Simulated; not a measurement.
System: WSe2 (2H monolayer).

The cell holds 3 atoms: 1 W and 2 Se. Cell: a = 3.285 Å, b = 3.285 Å, c = 29.900 Å, α = 90.0°, β = 90.0°, γ = 120.0°. Vacuum lies along c.

```xyz
3
Lattice="3.2850 0.0000 0.0000 -1.6425 2.8449 0.0000 0.0000 0.0000 29.9000" Properties=species:S:1:pos:R:3
W     0.0000    1.8966   14.9500
Se    1.6425    0.9483   16.6348
Se    1.6425    0.9483   13.2652
```

The structure was relaxed with PBE-D3(BJ). At the settings of the band run the largest force is still 0.12 eV/Å. The runs that relaxed it are not among those shown. Spin-orbit coupling is left out unless a run names it. PAW set soft_1, made with PBE.

Gaps computed with an electronic-structure code without a self-energy: PBE 1.65 eV and HSE06 2.15 eV.

Q: What gap should G0W0 on PBE give (9×9×1 mesh, 541 empty bands, screening to 90 eV, default PAW files)?

About 2.41 eV: on its mesh the run moves the gap from 1.67 eV by +0.73 eV. A band edge moves to another state on the way. Among the scalar-relativistic levels given, HSE06 is nearest (−0.26 eV). Bands and cutoff are finite, so the gap is not at the basis limit. The miss can reach some tenths of an eV and take either sign; the mesh is an error of its own. The mesh in the plane is coarse for a sheet; gap and any exciton binding can still move on denser ones. The many-body steps are scalar-relativistic: spin-orbit coupling is not in them.

What the underlying runs cost (WSe2, 3 atoms, cutoff 420 eV), all on 1 × NVIDIA H100 80GB HBM3 (shared by up to 6 runs) with 3 threads of AMD EPYC 7R13 (Zen 3), shared host:

| run | level | k-mesh | empty bands | screening cutoff | frequencies | wall time |
| --- | --- | --- | --- | --- | --- | --- |
| SCF and bands | PBE | 6×6×1 | – | – | – | 20 s |
| G0W0 | PBE | 9×9×1 | 541 | 90 eV | contour deformation | 85 s |
| SCF and bands | HSE06 | 6×6×1 | – | – | – | 28 s |

[Paths, hosts, dates, memory and timing lines, banners, echoed tables and standing remarks are left out of the program output.]

[Logs are printed without paths, hosts, clocks, repeated set-up lines and the standing remarks that a program may print on its own settings, such as how far it seeks lower states.]

[Runs of the session that timed out or met a known fault of the program may be left out.]

[Cells called generated may have been cut or substituted from an entry of the Crystallography Open Database or the Materials Project.]

[Hosts, paths, dates, database ids (printed as entryN), source tags and the programs' standing remarks are cut or masked in the printed files.]
